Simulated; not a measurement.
Entries from a set of simulations; values are calculated unless marked as measured.

```
Simulated STM of Au(110)-(1x3)-C, hollow site
1.0
    12.24000    0.00000    0.00000
     0.00000    2.88500    0.00000
     0.00000    0.00000   23.26999
Au C
15 1
Direct
  0.00000 0.00000 0.36528
  0.33333 0.00000 0.36528
  0.66667 0.00000 0.36528
  0.16667 0.50000 0.42727
  0.50000 0.50000 0.42727
  0.83333 0.50000 0.42727
  0.98180 0.00000 0.49762
  0.35153 0.00000 0.49762
  0.66667 0.00000 0.49111
  0.16667 0.50000 0.54232
  0.47448 0.50000 0.58703
  0.85885 0.50000 0.58703
  0.03610 0.00000 0.63873
  0.29723 0.00000 0.63873
  0.66667 0.00000 0.60895
  0.16667 0.50000 0.63343
# method: plane-wave DFT, PBE-D3(BJ), built-in PAW; Tersoff-Hamann images (and 3 further levels or steps)
# program: unnamed code
# settings of one run: cutoff 420 eV, 6×20×1 k-mesh, Fermi-Dirac occupations, smearing width 0.05 eV, surface Au(110)-(1x3)-C, hollow site, biases (-0.2, -0.7, -1.5, 0.2, 0.7, 1.5) V, heights (2.5, 4) Å, PAW set soft 2
# cost: 6 runs, 35 min in all on 4 threads of Arm Neoverse V2, shared host (the runs of this entry)
# notes: The program’s warnings: xc potential rough in thin density. The in-plane cell was held at the value typed in, not relaxed. Spin-orbit coupling is left out, which matters for the bands of elements this heavy.
# work function: 5.17 eV
# filled states, sample bias -0.2 V, setpoint the mean density at 2.5 Å: corrugation 1.00 Å, highest over Au
# filled states, sample bias -0.2 V, setpoint the mean density at 4 Å: corrugation 0.84 Å, highest over Au
# filled states, sample bias -0.7 V, setpoint the mean density at 2.5 Å: corrugation 1.1 Å, highest over Au
# filled states, sample bias -0.7 V, setpoint the mean density at 4 Å: corrugation 0.82 Å, highest over Au
# filled states, sample bias -1.5 V, setpoint the mean density at 2.5 Å: corrugation 0.98 Å, highest over Au
# filled states, sample bias -1.5 V, setpoint the mean density at 4 Å: corrugation 0.70 Å, highest over Au
# empty states, sample bias +0.2 V, setpoint the mean density at 2.5 Å: corrugation 1.1 Å, highest over Au
# empty states, sample bias +0.2 V, setpoint the mean density at 4 Å: corrugation 0.77 Å, highest over Au
# empty states, sample bias +0.7 V, setpoint the mean density at 2.5 Å: corrugation 0.91 Å, highest over Au
# empty states, sample bias +0.7 V, setpoint the mean density at 4 Å: corrugation 0.61 Å, highest over Au
# empty states, sample bias +1.5 V, setpoint the mean density at 2.5 Å: corrugation 0.62 Å, highest over Au
# empty states, sample bias +1.5 V, setpoint the mean density at 4 Å: corrugation 0.30 Å, highest over Au
```

[Logs are printed without paths, hosts, clocks, repeated set-up lines and the standing remarks that a program may print on its own settings, such as how far it seeks lower states.]

[Hosts, paths, dates, database ids (printed as entryN), source tags and the programs' standing remarks are cut or masked in the printed files.]
